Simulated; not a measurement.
# Offsets and T(E) for LiH/LiF, part 5 of 5

Aim: the band alignment of LiH/LiF and what a thin layer of the second crystal passes. The lead is LiH rock salt(001) and the layer set into it LiF rock salt(001), on a common net of side 2.878 Å (+1.5 % and +0.0 % against typed lattice constants near PBE's). Layer spacings come from each crystal relaxed along the normal on that net, and the joins take the mean spacing. The first steps treat the bulk crystals alone. r2SCAN has lattice constants of its own, so the true strain differs.

r2SCAN DFT, plane waves, PAW files (the session's first sound run).

So far. Step 14 (T(E) with relaxed joins, stack LiH 9 / LiF 8, barrier …): At the listed wavevectors the lead's channels close after +0.12 eV and open again at +3.63 eV (grid energies). At +3.83 eV, 0.2 eV over the upper of these grid energies, the mean transmission is 2.2e-17, and at -0.08 eV it is 2.2e-14. In the worse lead the potential repeats within 1 meV, which the program lets pass. Step 15 (Band offsets on the relaxed joins): The valence offset is -4.18 eV.

The structure was built from a prototype and need not be the compound's stable phase.

### Step 16. A repeat with changed settings: output.transmission.temperature = 900.0

This step: r2SCAN DFT, plane waves, PAW files; ballistic transmission by layer matching, the first crystal as both leads; changed: output.transmission.temperature = 900.0.

System of this step: LiH (9) / LiF (2). The cell holds 22 atoms: 9 H, 11 Li and 2 F. Its edges and angles: a = 2.878 Å, b = 2.878 Å, c = 21.969 Å, α = 86.2°, β = 86.2°, γ = 90.0°. Regions: 0: LiH, 18 atoms (9 H and 9 Li); 1: LiF, 4 atoms (2 F and 2 Li). The structure's axis is c.

This run repeats an earlier one, its twin (the barrier run, LiH 9 / LiF 2), with one setting changed (output.transmission.temperature; files written aside). It is meant to test how the leads' temperature enters. Where the input is shown as a difference, that is against the step before, not the twin.

Input file input.yaml:

```yaml
crystal:
  lattice:
    - [2.878, 0.0, 0.0]
    - [0.0, 2.878, 0.0]
    - [1.439, 1.439, 21.8748748061]
  atoms:
    - { symbol: H, position: [0.0, 0.0, 0.0] }
    - { symbol: Li, position: [0.5, 0.5, 0.0] }
    - { symbol: H, position: [0.4544484278, 0.4544484278, 0.0911031444] }
    - { symbol: Li, position: [-0.0455515722, -0.0455515722, 0.0911031444] }
    - { symbol: H, position: [-0.0911031444, -0.0911031444, 0.1822062889] }
    - { symbol: Li, position: [0.4088968556, 0.4088968556, 0.1822062889] }
    - { symbol: H, position: [0.3633452834, 0.3633452834, 0.2733094333] }
    - { symbol: Li, position: [-0.1366547166, -0.1366547166, 0.2733094333] }
    - { symbol: H, position: [-0.1822062889, -0.1822062889, 0.3644125777] }
    - { symbol: Li, position: [0.3177937111, 0.3177937111, 0.3644125777] }
    - { symbol: H, position: [0.2722421389, 0.2722421389, 0.4555157222] }
    - { symbol: Li, position: [-0.2277578611, -0.2277578611, 0.4555157222] }
    - { symbol: H, position: [-0.2733094333, -0.2733094333, 0.5466188666] }
    - { symbol: Li, position: [0.2266905667, 0.2266905667, 0.5466188666] }
    - { symbol: H, position: [0.1811389945, 0.1811389945, 0.637722011] }
    - { symbol: Li, position: [-0.3188610055, -0.3188610055, 0.637722011] }
    - { symbol: H, position: [-0.3644125777, -0.3644125777, 0.7288251554] }
    - { symbol: Li, position: [0.1355874223, 0.1355874223, 0.7288251554] }
    - { symbol: F, position: [0.0903026737, 0.0903026737, 0.8193946527] }
    - { symbol: Li, position: [-0.4096973263, -0.4096973263, 0.8193946527] }
    - { symbol: F, position: [-0.4547152514, -0.4547152514, 0.9094305028] }
    - { symbol: Li, position: [0.0452847486, 0.0452847486, 0.9094305028] }
kpoints:
  mp_grid: { grid: [8, 8, 1] }
scf:
  occupations: { method: fixed }
  max_iter: 120
hamiltonian:
  xc: r2scan
output:
  eigenvalues: true
  transmission:
    leads: [[8, 10]]
    kpoints: [[0.0, 0.0], [0.5, 0.5]]
    e_range: [-1.5, 5.4]
    de: 0.09
    temperature: 900.0
  write_potential: true
  write_density: true
  volumetric_format: npy
```

On the command line:

```bash
dft run input.yaml --threads 4 --pin off --max-ram 10240MiB --backend cpu --events-out ev --progress --plain --runs-dir out
```

Numbers of over 12 decimals in the logs are rounded to 6 here.

The log of the run:

```text
[...]
Crystal: 22 atoms, lattice volume = 181.187 Å³
Basis set: ecut = 500 eV, 4627 PW (Γ), exchange–correlation on 96×96×648 points (64 copies of the dense FFT grid, shifted against one another)
Bands: 50, of which v1, the nominal top of the filled ones, is band 28 counted from 1 (27 counted from 0)
Symmetry: 4 space group operations
k-points: 21 of 64
[...]
SCF iter   1: F=—  HF=-4034.269075 eV  |F-HF|=—  |Δ(HF+E_count)|=         —  Δρ=4.79e-3  dr2=4.26e-2  dr2_τ=8.33e-2  ethr=1.77e-3  ⟨swp⟩=4.6  Hψ=3793  notcnv=0  defer=389
[...]
SCF iter   7: F=-4034.687621 eV  HF=-4034.687621 eV  |F-HF|=1.15e-8  |Δ(HF+E_count)|=   3.89e-7  Δρ=3.31e-6  dr2=2.16e-8  dr2_τ=1.97e-10  ethr=1.79e-10  ⟨swp⟩=15.4  Hψ=7107  notcnv=0
SCF 1 converged in 7 iterations: F = -4034.687621 eV  dr2 = 2.16e-8
[...]
transmission: 11 of 60 steps passed
transmission: 19 of 60 steps passed
[...]
transmission: 60 of 60 steps passed
Second SCF, for the conductance: iteration 1, dr2 3.088e-8 eV
Second SCF, for the conductance: iteration 2, dr2 9.021e-9 eV
transmission: 11 of 60 steps passed
transmission: 19 of 60 steps passed
[...]
transmission: 60 of 60 steps passed
SCF converged after 7 iterations
Free energy (F): -4034.687621 eV
[...]
Internal energy: -4034.687621 eV  (E = F + TS)
E sigma→0 (E₀):  -4034.687621 eV
Fermi energy:    0.973776 eV
[...]
--- Band table (eV; the first three rows and the last of 21) ---
  k-point 0: bands = [... 24 lower, -1.7260, -0.9366, 0.0256, 0.7934, 5.2475, 6.0615, 7.6575, 8.4405, ... 18 higher]
  k-point 1: bands = [... 24 lower, -1.6360, -0.8384, 0.0336, 0.7495, 5.5029, 6.2821, 7.6498, 8.4054, ... 18 higher]
  k-point 2: bands = [... 24 lower, -1.4032, -0.6922, -0.0617, 0.4468, 6.2493, 6.7614, 7.3421, 7.7470, ... 18 higher]
  k-point 20: bands = [... 24 lower, 0.9217, 0.9249, 0.9731, 0.9738, 4.6972, 4.6981, 4.9934, 4.9965, ... 18 higher]
--- Transmission ---
  basis      : 89 plane waves across, 30 finite elements along
  points     : 2, as listed
  filling    : by a second SCF (2 iterations) under fermi_dirac of width 0.077556 eV on a mesh of 8 x 8 x 5, whose Fermi level is 2.874688 eV
[...]
channels       : 0.000000e0 a spin
    conductance    : 3.4598e5 S/m² at 900 K; may be off by some 0.0 % by where its bands' edges are placed
    slowest decay  : 0.1919 /Å at (0.0000, 0.0000)
  junction   : crystal 0 to crystal 0, 8.27 to 28.15 Å
    transmission   : 0.000000e0 a spin
    conductance    : 8.4093e1 S/m² at 900 K (8.8065e1 on every other energy)
    error estimate : 4.7 % from the energy spacing and 21.9 % from band edges of the leads and from resonances (wavevectors taken as independent; lower de), 3.4 % from the steps of its leads' Hamiltonians or their offsets (lay more layers)
    resistance     : 1.1889e10 Ω µm² beyond half of each lead's own
```

Elapsed: 34 s, on 4 threads of Intel Xeon Platinum 8259CL at 2.50GHz (Skylake/Cascade Lake), shared host; peak memory 1.5 GiB.

Numbers from this step:

```yaml
free_energy: -4034.6876 eV
fermi_energy: 0.9738 eV
gap_on_the_k_mesh: 3.723 eV
potential_step_in_the_lower_lead: 1.2 meV
```

One spin. Transmission, mean over the listed wavevectors against energy, zero at the Fermi level of the second SCF:

| energy (eV) | transmission, mean over the listed wavevectors |
| --- | --- |
| -3.40 | 0.00446 |
| -3.22 | 0.00388 |
| -3.04 | 0.00336 |
| -2.86 | 0.00288 |
| -2.68 | 0.00244 |
| -2.50 | 0.00201 |
| -2.32 | 0.00159 |
| -2.14 | 0.00115 |
| -1.96 | 0.00152 |
| -1.78 | 1.8e-4 |
| -1.51 | 0 |
| -1.33 | 0 |
| -1.15 | 0 |
| -0.97 | 0 |
| -0.79 | 0 |
| -0.61 | 0 |
| -0.43 | 0 |
| -0.25 | 0 |
| -0.07 | 0 |
| 0.02 | 0 |
| 0.11 | 0 |
| 0.29 | 0 |
| 0.47 | 0 |
| 0.65 | 0 |
| 0.83 | 0 |
| 1.01 | 0 |
| 1.19 | 0 |
| 1.37 | 0 |
| 1.55 | 0 |
| 1.82 | 4.0e-5 |
| 2.00 | 1.1e-4 |
| 2.18 | 0.00544 |
| 2.36 | 0.0100 |
| 2.54 | 0.0141 |
| 2.72 | 0.0180 |
| 2.90 | 0.0219 |
| 3.08 | 0.0261 |
| 3.26 | 0.0307 |
| 3.44 | 0.0359 |

At the Fermi level of the second SCF the transmission is 0. At the computed energies it stays below 0.01 from -3.40 to 2.27 eV, and perhaps beyond the range computed.

### Step 17. What came out

```
valence-band offset (barrier less lead)    : -4.07 eV
conduction-band offset (barrier less lead) : 2.52 eV
valence-band offset, relaxed joins         : -4.18 eV
conduction-band offset, relaxed joins      : 2.42 eV
```

In words: On joins as laid the valence offset is -4.07 eV and the conduction offset +2.52 eV. The second crystal's gap straddles the lead's (type I), so it is a barrier for electrons and for holes. Relaxing the joins leaves the cell's gap unchanged within 5 meV. The offsets join the lowest edges, whatever their valley, so carriers of one wavevector can meet a higher barrier. On relaxed joins the offsets are -4.18 and +2.42 eV, of the same type. r2SCAN still narrows gaps, if less than LDA and GGA do, and that error enters the offsets. The transmission is the mean over the listed wavevectors alone, without spin-orbit coupling.

[Logs are printed without paths, hosts, clocks, repeated set-up lines and the standing remarks that a program may print on its own settings, such as how far it seeks lower states.]

[Hosts, paths, dates, database ids (printed as entryN), source tags and the programs' standing remarks are cut or masked in the printed files.]
